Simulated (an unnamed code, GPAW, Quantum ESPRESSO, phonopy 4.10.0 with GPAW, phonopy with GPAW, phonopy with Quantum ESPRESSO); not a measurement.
# SiPb (F-43m): frozen phonons in the unit cell, part 2 of 2

Aim: the zone-centre modes of SiPb (F-43m) from the forces on displaced atoms, in more than one program.

Quantum ESPRESSO 7.5; DFT PBE, scalar-relativistic, plane waves, JTH PAW pseudopotentials (first level; the others are named where they enter).

So far, highest optical zone-centre mode (no LO-TO term) (cm⁻¹): step 5 (from forces to phonons, Quantum ESPRESSO PBE (own cell)) 269.

The structure was built from a prototype and need not be the compound's stable phase.

### 8. Force constants by phonopy, GPAW PBE (own cell)

Level of this step: DFT PBE, scalar-relativistic, plane waves, GPAW PAW setups (phonopy 4.10.0 with GPAW).

Contents of phonons.py:

```python
import numpy as np
import phonopy

ph = phonopy.load('phonopy_disp.yaml', produce_fc=False, is_nac=False)
f = np.load('forces.npy')
ph.forces = f - f.mean(axis=1, keepdims=True)
ph.produce_force_constants()
ph.symmetrize_force_constants()
ph.run_qpoints([[0, 0, 0]])
print('THz', np.round(ph.qpoints.frequencies[0], 3))
ph.set_irreps([0, 0, 0], degeneracy_tolerance=0.05)
ph.show_irreps()
```

The run is started by

```bash
> python phonons.py
```

Log:

```text
THz [-0.     0.     0.     8.137  8.137  8.137]

-------------------------------
  Irreducible representations
-------------------------------
q-point: [0. 0. 0.]
Point group: -43m
Point group at q-point: -43m

Original rotation matrices:

     1         2         3         4         5         6
 --------  --------  --------  --------  --------  --------
  1  0  0   0  1  0   0  0  1  -1 -1 -1  -1 -1 -1   1  0  0
  0  1  0   0  0  1  -1 -1 -1   1  0  0   0  0  1  -1 -1 -1
  0  0  1  -1 -1 -1   1  0  0   0  1  0   0  1  0   0  0  1

     7         8         9        10        11        12
 --------  --------  --------  --------  --------  --------
  0  1  0   0  0  1  -1 -1 -1   1  0  0   0  1  0   0  0  1
  1  0  0   0  1  0   1  0  0   0  1  0   0  0  1  -1 -1 -1
 -1 -1 -1   1  0  0   0  0  1  -1 -1 -1   1  0  0   0  1  0

    13        14        15        16        17        18
 --------  --------  --------  --------  --------  --------
  1  0  0   0  1  0   0  0  1  -1 -1 -1   0  1  0   0  0  1
 -1 -1 -1   1  0  0   0  1  0   0  0  1  -1 -1 -1   1  0  0
  0  1  0   0  0  1  -1 -1 -1   1  0  0   0  0  1  -1 -1 -1

    19        20        21        22        23        24
 --------  --------  --------  --------  --------  --------
 -1 -1 -1   1  0  0   0  0  1  -1 -1 -1   1  0  0   0  1  0
  0  1  0   0  0  1   1  0  0   0  1  0   0  0  1  -1 -1 -1
  1  0  0   0  1  0   0  1  0   0  0  1  -1 -1 -1   1  0  0

Transformation matrix:

 0.000  0.500  0.500
-0.500 -0.500  0.000
 0.500  0.000  0.500

Rotation matrices after transformation matrix:

     E        S4        C2        S4        C2        sgd
 --------  --------  --------  --------  --------  --------
  1  0  0   0  1  0  -1  0  0   0 -1  0   1  0  0   0  1  0
  0  1  0  -1  0  0   0 -1  0   1  0  0   0 -1  0   1  0  0
  0  0  1   0  0 -1   0  0  1   0  0 -1   0  0 -1   0  0  1

    C2        sgd       C3        sgd       C3        S4
 --------  --------  --------  --------  --------  --------
 -1  0  0   0 -1  0   0  0  1   0  0 -1   0  0  1   0  0 -1
  0  1  0  -1  0  0   1  0  0   0  1  0  -1  0  0   0 -1  0
  0  0 -1   0  0  1   0  1  0  -1  0  0   0 -1  0   1  0  0

    C3        sgd       C3        S4        C3        S4
 --------  --------  --------  --------  --------  --------
  0  0 -1   0  0  1   0  0 -1   0  0  1   0  1  0  -1  0  0
  1  0  0   0  1  0  -1  0  0   0 -1  0   0  0  1   0  0 -1
  0 -1  0   1  0  0   0  1  0  -1  0  0   1  0  0   0  1  0

    C3        sgd       C3        sgd       C3        S4
 --------  --------  --------  --------  --------  --------
  0 -1  0   1  0  0   0 -1  0   1  0  0   0  1  0  -1  0  0
  0  0  1   0  0 -1   0  0 -1   0  0  1   0  0 -1   0  0  1
 -1  0  0   0 -1  0   1  0  0   0  1  0  -1  0  0   0 -1  0

Character table:

  1 (  -0.000): T2
    ( 3,   0.0) ( 1, 180.0) ( 1, 180.0) ( 1, 180.0) ( 1, 180.0) ( 1,   0.0)
    ( 1, 180.0) ( 1,   0.0) ( 0,   0.0) ( 1,   0.0) ( 0,   0.0) ( 1, 180.0)
    ( 0,   0.0) ( 1,   0.0) ( 0,   0.0) ( 1, 180.0) ( 0,   0.0) ( 1, 180.0)
    ( 0,   0.0) ( 1,   0.0) ( 0,   0.0) ( 1,   0.0) ( 0,   0.0) ( 1, 180.0)

  4 (   8.137): T2
    ( 3,   0.0) ( 1, 180.0) ( 1, 180.0) ( 1, 180.0) ( 1, 180.0) ( 1,   0.0)
    ( 1, 180.0) ( 1,   0.0) ( 0,   0.0) ( 1,   0.0) ( 0,   0.0) ( 1, 180.0)
    ( 0,   0.0) ( 1,   0.0) ( 0,   0.0) ( 1, 180.0) ( 0,   0.0) ( 1, 180.0)
    ( 0,   0.0) ( 1,   0.0) ( 0,   0.0) ( 1,   0.0) ( 0,   0.0) ( 1, 180.0)
```

Worked out from the results:

| Item | Value |
| --- | --- |
| highest optical zone-centre mode (no LO-TO term) | 271.4 cm⁻¹ |
| lowest optical zone-centre mode | 271.4 cm⁻¹ |

No LO-TO term; unit eigenvectors of the mass-weighted matrix. Modes at Γ, with each element's share of the kinetic energy:

| mode | frequency (cm⁻¹) | symmetry | Pb % | Si % |
| --- | --- | --- | --- | --- |
| 1 | 0.0 | T2 | 88 | 12 |
| 2 | 0.0 | T2 | 88 | 12 |
| 3 | 0.0 | T2 | 88 | 12 |
| 4 | 271.4 | T2 | 12 | 88 |
| 5 | 271.4 | T2 | 12 | 88 |
| 6 | 271.4 | T2 | 12 | 88 |

The highest optical mode goes from 269.1 cm⁻¹ in the first level to 271.4 cm⁻¹, in a cell 0.4 % smaller, which alone would push it that way.

### 9. The two compared: Quantum ESPRESSO PBE JTH PAW 40 (own cell) and GPAW PBE 500 (own cell)

Modes are matched by rank at each shared wavevector, so modes of unlike symmetry can be paired where their order differs.

Worked out from the results:

```yaml
root_mean_square_difference: 2.29 cm⁻¹
largest_difference: 2.29 cm⁻¹
```

Mode numbers are those of the first run; the acoustic modes at Γ are left out. Frequencies side by side, by row:

| q (reciprocal lattice) | mode | Quantum ESPRESSO PBE JTH PAW 40 (own cell) (cm⁻¹) | GPAW PBE 500 (own cell) (cm⁻¹) |
| --- | --- | --- | --- |
| 0 0 0 | 4 | 269.1 | 271.4 |
| 0 0 0 | 5 | 269.1 | 271.4 |
| 0 0 0 | 6 | 269.1 | 271.4 |

The largest difference on the solved modes is 2.3 cm⁻¹, 0.85 % of the first level's highest frequency.

### 10. Forces on displaced atoms, GPAW PBE dzp

Atomic orbitals (dzp) on a grid make a smaller and less complete basis than plane waves.

This step: DFT PBE, scalar-relativistic, numerical atomic orbitals (dzp), GPAW PAW setups (GPAW 26.7.0).

Contents of forces.py:

```python
import os
import numpy as np
from ase.io import read, write
from gpaw import GPAW, FermiDirac
from glob import glob
from ase.parallel import parprint, world

def calculator(label):
    return GPAW(mode='lcao', basis='dzp', h=0.18, xc='PBE', kpts={'size': (10, 10, 10), 'gamma': True},
                occupations=FermiDirac(0.1), convergence={'density': 1e-7}, maxiter=200, txt=label + '.txt')

forces = []
for name in sorted(glob('POSCAR-*')):
    atoms = read(name, format='vasp')
    atoms.calc = calculator(name.replace('POSCAR', 'disp'))
    forces.append(atoms.get_forces())
    parprint(name, 'energy', round(atoms.get_potential_energy(), 6), 'eV  largest force', round(float(abs(forces[-1]).max()), 5), 'eV/A', flush=True)
if world.rank == 0:
    np.save('forces.npy', np.array(forces))
```

Contents of POSCAR:

```
Pb Si
 1.0000000000000000
     0.0000000000000000    3.1380970999999973    3.1380970999999982
     3.1380970999999986    0.0000000000000000    3.1380970999999986
     3.1380970999999986    3.1380970999999978    0.0000000000000000
 Pb  Si 
   1   1
Direct
  0.0000000000000000  0.0000000000000000  0.0000000000000000
  0.2500000000000000  0.2500000000000000  0.2500000000000000
```

Contents of displace.py:

```python
import phonopy
from phonopy.interface.calculator import read_crystal_structure, write_supercells_with_displacements

cell, info = read_crystal_structure('POSCAR', interface_mode='vasp')
ph = phonopy.Phonopy(cell, supercell_matrix=[1, 1, 1], primitive_matrix='P')
ph.generate_displacements(distance=0.03)
write_supercells_with_displacements('vasp', ph.supercell, ph.supercells_with_displacements)
ph.save('phonopy_disp.yaml')
print(len(ph.supercells_with_displacements), 'displaced supercells of', len(ph.supercell), 'atoms')
```

The run is started by

```bash
> python displace.py
> mpirun -n 2 gpaw python forces.py
```

Log:

```text
POSCAR-001 energy -7.793084 eV  largest force 0.15556 eV/A
POSCAR-002 energy -7.793089 eV  largest force 0.15137 eV/A
```

The largest force component is 0.16 eV/Å.

### 11. Force constants by phonopy, GPAW PBE dzp

phonons.py is that of step 8.

The run is started by

```bash
> python phonons.py
```

Log:

```text
THz [-0.     0.     0.     8.429  8.429  8.429]

-------------------------------
  Irreducible representations
-------------------------------
q-point: [0. 0. 0.]
Point group: -43m
Point group at q-point: -43m

Original rotation matrices:

     1         2         3         4         5         6
 --------  --------  --------  --------  --------  --------
  1  0  0   0  1  0   0  0  1  -1 -1 -1  -1 -1 -1   1  0  0
  0  1  0   0  0  1  -1 -1 -1   1  0  0   0  0  1  -1 -1 -1
  0  0  1  -1 -1 -1   1  0  0   0  1  0   0  1  0   0  0  1

     7         8         9        10        11        12
 --------  --------  --------  --------  --------  --------
[...]
13        14        15        16        17        18
 --------  --------  --------  --------  --------  --------
[...]
19        20        21        22        23        24
[...]
Transformation matrix:

 0.000  0.500  0.500
-0.500 -0.500  0.000
 0.500  0.000  0.500

Rotation matrices after transformation matrix:

     E        S4        C2        S4        C2        sgd
[...]
C2        sgd       C3        sgd       C3        S4
[...]
C3        sgd       C3        S4        C3        S4
 --------  --------  --------  --------  --------  --------
[...]
C3        sgd       C3        sgd       C3        S4
 --------  --------  --------  --------  --------  --------
[...]
0  0  1   0  0 -1   0  0 -1   0  0  1   0  0 -1   0  0  1
 -1  0  0   0 -1  0   1  0  0   0  1  0  -1  0  0   0 -1  0

Character table:

  1 (  -0.000): T2
    ( 3,   0.0) ( 1, 180.0) ( 1, 180.0) ( 1, 180.0) ( 1, 180.0) ( 1,   0.0)
    ( 1, 180.0) ( 1,   0.0) ( 0,   0.0) ( 1,   0.0) ( 0,   0.0) ( 1, 180.0)
    ( 0,   0.0) ( 1,   0.0) ( 0,   0.0) ( 1, 180.0) ( 0,   0.0) ( 1, 180.0)
[...]
4 (   8.429): T2
[...]
( 0,   0.0) ( 1,   0.0) ( 0,   0.0) ( 1, 180.0) ( 0,   0.0) ( 1, 180.0)
    ( 0,   0.0) ( 1,   0.0) ( 0,   0.0) ( 1,   0.0) ( 0,   0.0) ( 1, 180.0)
```

Numbers from this step:

| Quantity | Value |
| --- | --- |
| highest optical zone-centre mode (no LO-TO term) | 281.2 cm⁻¹ |
| lowest optical zone-centre mode | 281.2 cm⁻¹ |

No LO-TO term; unit eigenvectors of the mass-weighted matrix. The modes at Γ (shares of kinetic energy by element, %):

| mode | frequency (cm⁻¹) | symmetry | Pb % | Si % |
| --- | --- | --- | --- | --- |
| 1 | 0.0 | T2 | 88 | 12 |
| 2 | 0.0 | T2 | 88 | 12 |
| 3 | 0.0 | T2 | 88 | 12 |
| 4 | 281.2 | T2 | 12 | 88 |
| 5 | 281.2 | T2 | 12 | 88 |
| 6 | 281.2 | T2 | 12 | 88 |

The highest optical mode goes from 269 cm⁻¹ in the first level to 281 cm⁻¹ in the same cell.

### 12. Side by side: Quantum ESPRESSO PBE JTH PAW 40 (own cell) and GPAW PBE dzp

Worked out from the results:

| Quantity | Value |
| --- | --- |
| root-mean-square difference | 12.1 cm⁻¹ |
| largest difference | 12.1 cm⁻¹ |

Optical modes, paired by symmetry label. Frequencies side by side, by row:

| q (reciprocal lattice) | mode | Quantum ESPRESSO PBE JTH PAW 40 (own cell) (cm⁻¹) | GPAW PBE dzp (cm⁻¹) |
| --- | --- | --- | --- |
| 0 0 0 | 4 | 269.1 | 281.2 |
| 0 0 0 | 5 | 269.1 | 281.2 |
| 0 0 0 | 6 | 269.1 | 281.2 |

The largest difference on the solved modes is 12.1 cm⁻¹, 4.5 % of the first level's highest frequency, on a mode that goes from 269 to 281 cm⁻¹.

### 13. Forces on displaced atoms: a cutoff far too low

One setting is spoiled on purpose, to see what the program and the frequencies make of it.

This step: DFT PBE, scalar-relativistic, plane waves, GPAW PAW setups (GPAW 26.7.0).

Edit forces.py of step 10 so:

```diff
@@ -3,3 +3,3 @@
 from ase.io import read, write
-from gpaw import GPAW, FermiDirac
+from gpaw import GPAW, PW, FermiDirac
 from glob import glob
@@ -8,4 +8,4 @@
 def calculator(label):
-    return GPAW(mode='lcao', basis='dzp', h=0.18, xc='PBE', kpts={'size': (10, 10, 10), 'gamma': True},
-                occupations=FermiDirac(0.1), convergence={'density': 1e-7}, maxiter=200, txt=label + '.txt')
+    return GPAW(mode=PW(120), xc='PBE', kpts={'size': (10, 10, 10), 'gamma': True}, occupations=FermiDirac(0.1),
+                convergence={'forces': 1e-4, 'density': 1e-7}, maxiter=200, txt=label + '.txt')
```

POSCAR is that of step 10.

displace.py is that of step 10.

The run is started by

```bash
> python displace.py
> mpirun -n 2 gpaw python forces.py
```

Log:

```text
POSCAR-001 energy 23.346773 eV  largest force 0.1612 eV/A
POSCAR-002 energy 23.34547 eV  largest force 0.12948 eV/A
```

The run ended normally, but on settings that are not sound.

The fault: a cutoff far too low.

The basis can't describe the potentials; the cutoff belongs at or above the value recommended for the files.

### 14. From forces to phonons: a cutoff far too low

phonons.py is that of step 11.

The run is started by

```bash
> python phonons.py
```

Log:

```text
THz [-0.     0.     0.     8.159  8.159  8.159]

-------------------------------
  Irreducible representations
-------------------------------
q-point: [0. 0. 0.]
Point group: -43m
Point group at q-point: -43m

Original rotation matrices:

     1         2         3         4         5         6
 --------  --------  --------  --------  --------  --------
  1  0  0   0  1  0   0  0  1  -1 -1 -1  -1 -1 -1   1  0  0
  0  1  0   0  0  1  -1 -1 -1   1  0  0   0  0  1  -1 -1 -1
  0  0  1  -1 -1 -1   1  0  0   0  1  0   0  1  0   0  0  1

     7         8         9        10        11        12
 --------  --------  --------  --------  --------  --------
[...]
13        14        15        16        17        18
 --------  --------  --------  --------  --------  --------
[...]
19        20        21        22        23        24
[...]
Transformation matrix:

 0.000  0.500  0.500
-0.500 -0.500  0.000
 0.500  0.000  0.500

Rotation matrices after transformation matrix:

     E        S4        C2        S4        C2        sgd
[...]
C2        sgd       C3        sgd       C3        S4
[...]
C3        sgd       C3        S4        C3        S4
 --------  --------  --------  --------  --------  --------
[...]
C3        sgd       C3        sgd       C3        S4
 --------  --------  --------  --------  --------  --------
[...]
0  0  1   0  0 -1   0  0 -1   0  0  1   0  0 -1   0  0  1
 -1  0  0   0 -1  0   1  0  0   0  1  0  -1  0  0   0 -1  0

Character table:

  1 (  -0.000): T2
    ( 3,   0.0) ( 1, 180.0) ( 1, 180.0) ( 1, 180.0) ( 1, 180.0) ( 1,   0.0)
    ( 1, 180.0) ( 1,   0.0) ( 0,   0.0) ( 1,   0.0) ( 0,   0.0) ( 1, 180.0)
    ( 0,   0.0) ( 1,   0.0) ( 0,   0.0) ( 1, 180.0) ( 0,   0.0) ( 1, 180.0)
[...]
4 (   8.159): T2
[...]
( 0,   0.0) ( 1,   0.0) ( 0,   0.0) ( 1, 180.0) ( 0,   0.0) ( 1, 180.0)
    ( 0,   0.0) ( 1,   0.0) ( 0,   0.0) ( 1,   0.0) ( 0,   0.0) ( 1, 180.0)
```

The run ended normally, but on settings that are not sound.

The fault: a cutoff far too low; the solved modes run from 272 to 272 cm⁻¹, where the sound run of this level has 271 to 271 cm⁻¹, in its own cell.

The basis can't describe the potentials; the cutoff belongs at or above the value recommended for the files.

### 15. All levels side by side

Results are set side by side.

Optical modes at the zone centre, no LO-TO term. Levels:

| level | volume (Å³/atom) | highest (cm⁻¹) | median (cm⁻¹) | lowest optical (cm⁻¹) | imaginary modes |
| --- | --- | --- | --- | --- | --- |
| Quantum ESPRESSO PBE JTH PAW 40 (own cell) | 30.9 | 269.1 | 269.1 | 269.1 | 0 |
| GPAW PBE 500 (own cell) | 30.77 | 271.4 | 271.4 | 271.4 | 0 |
| GPAW PBE dzp | 30.9 | 281.2 | 281.2 | 281.2 | 0 |

The highest mode spans 269.1 to 281.2 cm⁻¹ over the rows.

### 16. What came out

```json
{
  "space group after relaxation": "F-43m",
  "highest and lowest optical mode, Quantum ESPRESSO PBE JTH PAW 40 (own cell)": "269 and 269 cm⁻¹",
  "highest and lowest optical mode, GPAW PBE 500 (own cell)": "271 and 271 cm⁻¹",
  "highest and lowest optical mode, GPAW PBE dzp": "281 and 281 cm⁻¹",
  "highest optical zone-centre mode (no LO-TO term) (first level)": "269.1 cm⁻¹"
}
```

What this shows: With Quantum ESPRESSO PBE the optical modes of SiPb at the zone centre lie at 269 cm⁻¹, so it is stable at Γ. In the first level's cell, GPAW PBE dzp misses Quantum ESPRESSO PBE JTH PAW 40 by 4.5 % of its highest frequency (root mean square). Each in its own relaxed cell, GPAW PBE 500 misses Quantum ESPRESSO PBE JTH PAW 40 by 0.85 % of its highest frequency (root mean square). GPAW PBE 500 (own cell) and GPAW PBE dzp stand 3.6 % apart by the same measure. Where modes are paired by rank, a crossing of modes can hide larger changes than these shares show. No row of the table has an imaginary mode at the zone centre; other wavevectors were not solved. These are harmonic frequencies at zero temperature: anharmonic shifts and linewidths and thermal expansion are left out. Spin-orbit coupling is left out, which can matter for the heavy elements here. In a metal the frequencies hang on the k mesh and the smearing, most of all near Kohn anomalies. The structure is a hypothetical one, built on a prototype. The electrons are smeared by 0.1 eV in the forces, which acts like an electron temperature; in a metal or semimetal, modes can move by several per cent with it and with the k mesh.

[Host names and launcher messages were left out of these logs when they were recorded.]

[Logs are printed without paths, hosts, clocks, repeated set-up lines and the standing remarks that a program may print on its own settings, such as how far it seeks lower states.]

[Hosts, paths, dates, database ids (printed as entryN), source tags and the programs' standing remarks are cut or masked in the printed files.]
